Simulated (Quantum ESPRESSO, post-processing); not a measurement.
# In2Te2, 2 layers, AA' stacking, stepped through the field along the normal, part 4 of 4

Wanted: a table for In2Te2, 2 layers, AA' stacking against the field along the normal, and what can be fitted to it.

Quantum ESPRESSO 7.5; plane-wave DFT, PBE, GBRV ultrasoft pseudopotentials.

So far. Step 2 (Relaxing cell and ions of the reference):  The last row is no step: it is a fresh SCF in the final cell with a new plane-wave basis, +1 meV from the row before. Step 5 (Band structure, 0 V/Å): Along this path the valence top lies between Γ and M and the conduction bottom at M.

### Step 7. Ground state, 0.4 V/Å

m9.scf.in reads:

```
&control
  prefix = 'm9.scf'
  outdir = './out'
  pseudo_dir = './pseudo'
  calculation = 'scf'
  tprnfor = .true.
  tefield = .true.
  dipfield = .true.
/
&system
  ibrav = 0
  nat = 8
  ntyp = 2
  ecutwfc = 40
  ecutrho = 200
  occupations = 'smearing'
  smearing = 'fd'
  degauss = 0.002
  edir = 3
  emaxpos = 0.97
  eopreg = 0.04
  eamp = 0.00777876
  nbnd = 44
/
&electrons
  conv_thr = 1e-09
  mixing_beta = 0.4
  electron_maxstep = 120
  mixing_mode = 'plain'
  startingpot = 'file'
/
ATOMIC_SPECIES
  Te  127.6000  te_pbe_v1.uspp.F.UPF
  In  114.8180  in_pbe_v1.4.uspp.F.UPF
CELL_PARAMETERS angstrom
  4.31690620300000 0.00000000000000 0.00000000000000
  -2.15845310100000 3.73855043800000 0.00000000000000
  0.00000000000000 0.00000000000000 30.79866700600000
ATOMIC_POSITIONS crystal
  Te  0.333333333300 0.666666666700 0.266018939700
  In  0.000000000000 0.000000000000 0.311668162700
  In  0.000000000000 0.000000000000 0.402236643800
  Te  0.333333333300 0.666666666700 0.447905437600
  Te  0.000000000000 0.000000000000 0.552094562400
  In  0.333333333300 0.666666666700 0.597763356200
  In  0.333333333300 0.666666666700 0.688331837300
  Te  0.000000000000 0.000000000000 0.733981060300
K_POINTS automatic
  6 6 1 0 0 0
```

On the command line:

```sh
> cp -r out/m0.scf.save out/m9.scf.save
> OMP_NUM_THREADS=1 mpirun -n 4 pw.x -nk 2 -in m9.scf.in > m9.scf.out
```

The log of the run:

```text
[banner, memory and clock lines left out]
Program PWSCF v.7.5 starts
[...]
number of electrons       =        76.00
     number of Kohn-Sham states=           44
     kinetic-energy cutoff     =      40.0000  Ry
     charge density cutoff     =     200.0000  Ry
[...]
number of k points=    20  Fermi-Dirac smearing, width (Ry)=  0.0020
[...]
Dense  grid:   160389 G-vectors     FFT dimensions: (  40,  40, 270)
[...]
The initial density is read from file :
[...]
negative rho (up, down):  1.274E-04 0.000E+00
[...]
Starting wfcs are   52 randomized atomic wfcs
[...]
negative rho (up, down):  3.327E-05 0.000E+00
[...]
estimated scf accuracy    <      63.68124886 Ry
[...]
estimated scf accuracy    <   11989.18529956 Ry
[...]
negative rho (up, down):  4.745E-08 0.000E+00
[...]
estimated scf accuracy    <    3663.55536092 Ry
[...]
estimated scf accuracy    <     178.68596593 Ry
[...]
estimated scf accuracy    <      20.66050871 Ry
[...]
estimated scf accuracy    <       3.11442864 Ry
[...]
estimated scf accuracy    <       2.55489820 Ry
[...]
estimated scf accuracy    <       1.89455390 Ry
[...]
estimated scf accuracy    <       1.04176489 Ry
[...]
estimated scf accuracy    <       0.56750723 Ry
[...]
negative rho (up, down):  2.044E-08 0.000E+00
[...]
estimated scf accuracy    <       0.02293323 Ry
[...]
negative rho (up, down):  2.689E-07 0.000E+00
[...]
estimated scf accuracy    <       0.05173144 Ry
[...]
negative rho (up, down):  5.519E-07 0.000E+00
[...]
estimated scf accuracy    <       0.01840180 Ry
[...]
negative rho (up, down):  5.034E-06 0.000E+00
[...]
estimated scf accuracy    <       0.00580946 Ry
[...]
negative rho (up, down):  1.502E-05 0.000E+00
[...]
estimated scf accuracy    <       0.00131270 Ry
[...]
negative rho (up, down):  8.980E-05 0.000E+00
[...]
estimated scf accuracy    <       0.00101545 Ry
[...]
negative rho (up, down):  4.902E-04 0.000E+00
[...]
estimated scf accuracy    <       0.00068810 Ry
[...]
negative rho (up, down):  5.452E-04 0.000E+00
[...]
estimated scf accuracy    <       0.00052595 Ry
[...]
negative rho (up, down):  2.526E-04 0.000E+00
[...]
estimated scf accuracy    <       0.00013996 Ry
[...]
negative rho (up, down):  1.849E-04 0.000E+00
[...]
estimated scf accuracy    <       0.00000413 Ry
[...]
negative rho (up, down):  1.322E-04 0.000E+00
[...]
estimated scf accuracy    <       0.00000218 Ry
[...]
negative rho (up, down):  1.164E-04 0.000E+00
[...]
estimated scf accuracy    <       0.00000022 Ry
[...]
negative rho (up, down):  1.216E-04 0.000E+00
[...]
estimated scf accuracy    <       0.00000003 Ry
[...]
negative rho (up, down):  1.225E-04 0.000E+00
[...]
estimated scf accuracy    <          4.3E-09 Ry
[...]
negative rho (up, down):  1.232E-04 0.000E+00
[...]
Computed dipole along edir(3) :
        Dipole                1.0739 Ry au,          2.7295 Debye
        Dipole field          0.0040 Ry au,
        E field amplitude [Ha a.u.]:  7.7788E-03
        Potential amp.        0.4197 Ry
        Total length         55.8730 bohr
[...]
the Fermi energy is     1.5063 ev
!    total energy              =    -640.10314568 Ry
     estimated scf accuracy    <          8.9E-10 Ry
     smearing contrib. (-TS)   =      -0.00000000 Ry
     internal energy E=F+TS    =    -640.10314567 Ry
[...]
one-electron contribution =   -2825.49859133 Ry
     hartree contribution      =    1446.68675602 Ry
     xc contribution           =    -208.85682699 Ry
     ewald contribution        =     947.57790317 Ry
     electric field correction =      -0.01238655 Ry
     convergence has been achieved in  25 iterations
     negative rho (up, down):  1.232E-04 0.000E+00
[...]
Total force =     0.008114     Total SCF correction =     0.000113
[...]
```

It took 5.2 min on 4 MPI ranks of Arm Neoverse V1, shared host; peak memory 0.92 GiB.

This step gave:

| Property | Result |
| --- | --- |
| free energy | -8709.0470 eV |
| Fermi energy | 1.506 eV |
| dipole along the normal | 0.5683 e·Å |
| valence top, on the run's zero | 1.027 eV |
| conduction bottom, on the run's zero | 1.964 eV |
| gap by band count | 0.9370 eV |

### Step 8. Self-consistent run, -0.4 V/Å

m10.scf.in, as its differences from the input of step 7:

```diff
@@ -1,3 +1,3 @@
 &control
-  prefix = 'm9.scf'
+  prefix = 'm10.scf'
   outdir = './out'
@@ -21,3 +21,3 @@
   eopreg = 0.04
-  eamp = 0.00777876
+  eamp = -0.00777876
   nbnd = 44
```

On the command line:

```sh
> cp -r out/m0.scf.save out/m10.scf.save
> OMP_NUM_THREADS=1 mpirun -n 4 pw.x -nk 2 -in m10.scf.in > m10.scf.out
```

The log of the run:

```text
[banner, memory and clock lines left out]
Program PWSCF v.7.5 starts
[...]
number of electrons       =        76.00
     number of Kohn-Sham states=           44
     kinetic-energy cutoff     =      40.0000  Ry
     charge density cutoff     =     200.0000  Ry
[...]
number of k points=    20  Fermi-Dirac smearing, width (Ry)=  0.0020
[...]
Dense  grid:   160389 G-vectors     FFT dimensions: (  40,  40, 270)
[...]
The initial density is read from file :
[...]
negative rho (up, down):  1.274E-04 0.000E+00
[...]
Starting wfcs are   52 randomized atomic wfcs
[...]
negative rho (up, down):  4.682E-05 0.000E+00
[...]
estimated scf accuracy    <      62.22193801 Ry
[...]
estimated scf accuracy    <   12191.63746241 Ry
[...]
negative rho (up, down):  2.803E-07 0.000E+00
[...]
estimated scf accuracy    <    3727.77251561 Ry
[...]
estimated scf accuracy    <     155.55890278 Ry
[...]
estimated scf accuracy    <      20.76654464 Ry
[...]
estimated scf accuracy    <       4.36908917 Ry
[...]
estimated scf accuracy    <       2.16848122 Ry
[...]
estimated scf accuracy    <       1.32746488 Ry
[...]
estimated scf accuracy    <       0.23408911 Ry
[...]
estimated scf accuracy    <       0.08414515 Ry
[...]
estimated scf accuracy    <       0.03550792 Ry
[...]
negative rho (up, down):  8.647E-07 0.000E+00
[...]
estimated scf accuracy    <       0.07008497 Ry
[...]
negative rho (up, down):  1.464E-06 0.000E+00
[...]
estimated scf accuracy    <       0.07063003 Ry
[...]
negative rho (up, down):  1.684E-05 0.000E+00
[...]
estimated scf accuracy    <       0.01563737 Ry
[...]
negative rho (up, down):  2.694E-05 0.000E+00
[...]
estimated scf accuracy    <       0.02017012 Ry
[...]
negative rho (up, down):  1.812E-04 0.000E+00
[...]
estimated scf accuracy    <       0.01990392 Ry
[...]
negative rho (up, down):  2.223E-04 0.000E+00
[...]
estimated scf accuracy    <       0.01880460 Ry
[...]
negative rho (up, down):  6.964E-03 0.000E+00
[...]
estimated scf accuracy    <       0.02498936 Ry
[...]
negative rho (up, down):  1.685E-05 0.000E+00
[...]
estimated scf accuracy    <       0.01093481 Ry
[...]
negative rho (up, down):  6.087E-05 0.000E+00
[...]
estimated scf accuracy    <       0.00008603 Ry
[...]
negative rho (up, down):  1.092E-04 0.000E+00
[...]
estimated scf accuracy    <       0.00002826 Ry
[...]
negative rho (up, down):  1.156E-04 0.000E+00
[...]
estimated scf accuracy    <       0.00000239 Ry
[...]
negative rho (up, down):  1.112E-04 0.000E+00
[...]
estimated scf accuracy    <       0.00000097 Ry
[...]
negative rho (up, down):  1.211E-04 0.000E+00
[...]
estimated scf accuracy    <       0.00000005 Ry
[...]
negative rho (up, down):  1.245E-04 0.000E+00
[...]
estimated scf accuracy    <       0.00000001 Ry
[...]
negative rho (up, down):  1.248E-04 0.000E+00
[...]
estimated scf accuracy    <          1.7E-09 Ry
[...]
negative rho (up, down):  1.243E-04 0.000E+00
[...]
estimated scf accuracy    <          1.3E-09 Ry
[...]
negative rho (up, down):  1.231E-04 0.000E+00
[...]
Computed dipole along edir(3) :
        Dipole               -1.0741 Ry au,         -2.7301 Debye
        Dipole field         -0.0040 Ry au,
        E field amplitude [Ha a.u.]: -7.7788E-03
        Potential amp.       -0.4196 Ry
        Total length         55.8730 bohr
[...]
the Fermi energy is     1.3872 ev
!    total energy              =    -640.10314554 Ry
     estimated scf accuracy    <          9.4E-10 Ry
     smearing contrib. (-TS)   =      -0.00000000 Ry
     internal energy E=F+TS    =    -640.10314554 Ry
[...]
one-electron contribution =   -2825.49809536 Ry
     hartree contribution      =    1446.68626866 Ry
     xc contribution           =    -208.85683387 Ry
     ewald contribution        =     947.57790317 Ry
     electric field correction =      -0.01238814 Ry
     convergence has been achieved in  28 iterations
     negative rho (up, down):  1.231E-04 0.000E+00
[...]
Total force =     0.008132     Total SCF correction =     0.000119
[...]
```

It took 5.7 min on 4 MPI ranks; peak memory 1 GiB; 23 min of CPU time.

This step gave:

```
Fermi energy                         : 1.387 eV
dipole along the normal              : -0.5684 e·Å
valence top, on the run's zero       : 0.9078 eV
conduction bottom, on the run's zero : 1.845 eV
```

### Step 9. The series side by side

The series in one table, energies over the lowest:

```
the field along the normal  dipole (e Å)  gap along the path (eV)  upper vacuum line at the top atoms, over the zero (eV)  lower vacuum line at the bottom atoms, over the zero (eV)  energy (eV)
                  -0.4 V/Å       -0.5684                   0.8567                                                   5.413                                                      4.806       0.0000
                  -0.3 V/Å        -0.426                   0.8926                                                   5.341                                                      4.889       0.0497
                  -0.2 V/Å       -0.2839                   0.9201                                                   5.267                                                      4.967       0.0852
                  -0.1 V/Å       -0.1418                   0.9373                                                   5.193                                                      5.044       0.1065
                 -0.05 V/Å      -0.07097                   0.9419                                                   5.156                                                      5.081       0.1118
                     0 V/Å    -2.082e-05                   0.9433                                                   5.119                                                      5.119       0.1136
                  0.05 V/Å       0.07099                   0.9419                                                   5.081                                                      5.156       0.1118
                   0.1 V/Å        0.1418                   0.9373                                                   5.044                                                      5.193       0.1065
                   0.2 V/Å        0.2839                     0.92                                                   4.967                                                      5.267       0.0852
                   0.3 V/Å         0.426                   0.8926                                                   4.889                                                      5.341       0.0497
                   0.4 V/Å        0.5683                   0.8566                                                   4.807                                                      5.412       0.0000
```

### Step 10. Worked from the printed numbers

4πα/A = 180.95 × 1.4185 e Å²/V / 16.139 Å² = 15.90 Å.

In linear response the energy changes by −(p₀ + p)E/2: at 0.2 V/Å, −(-0.0000 + 0.2839) × 0.2/2 = -0.0284 eV; the runs give -0.0284 eV.

### Step 11. Results

```yaml
4pi_alpha_a_from_the_weak_fields: 15.90 Å
gap_along_the_path_at_minus_0p4_v_a_and_at_0p4_v_a: 0.86, 0.86 eV
upper_vacuum_line_at_the_top_atoms_over_the_zero_at_minus_0p4_v_a_and_at_0p4_v_a: 5.41, 4.81 eV
lower_vacuum_line_at_the_bottom_atoms_over_the_zero_at_minus_0p4_v_a_and_at_0p4_v_a: 4.81, 5.41 eV
```

In words: The series holds 11 members; 4πα/A from the weak fields: 15.90 Å (PBE, GBRV ultrasoft). The strongest fields leave the weak-field line by 0.2 % of the induced dipole. From -0.4 V/Å to 0.4 V/Å the gap along the path goes from 0.86 to 0.86 eV by way of 0.94 at 0 V/Å. From -0.4 V/Å to 0.4 V/Å the upper vacuum line at the top atoms, over the zero falls from 5.41 to 4.81 eV. From -0.4 V/Å to 0.4 V/Å the lower vacuum line at the bottom atoms, over the zero rises from 4.81 to 5.41 eV. Ions are held; semilocal gaps are too small; in strong fields empty levels can belong to the vacuum; one stacking.

[Logs are printed without paths, hosts, clocks, repeated set-up lines and the standing remarks that a program may print on its own settings, such as how far it seeks lower states.]

[Hosts, paths, dates, database ids (printed as entryN), source tags and the programs' standing remarks are cut or masked in the printed files.]

[Maps of the electrostatic potential energy from the unnamed code leave out the sawtooth potential of an applied field or a dipole correction, so their vacuum need not be flat; planar profiles and work functions include it.]
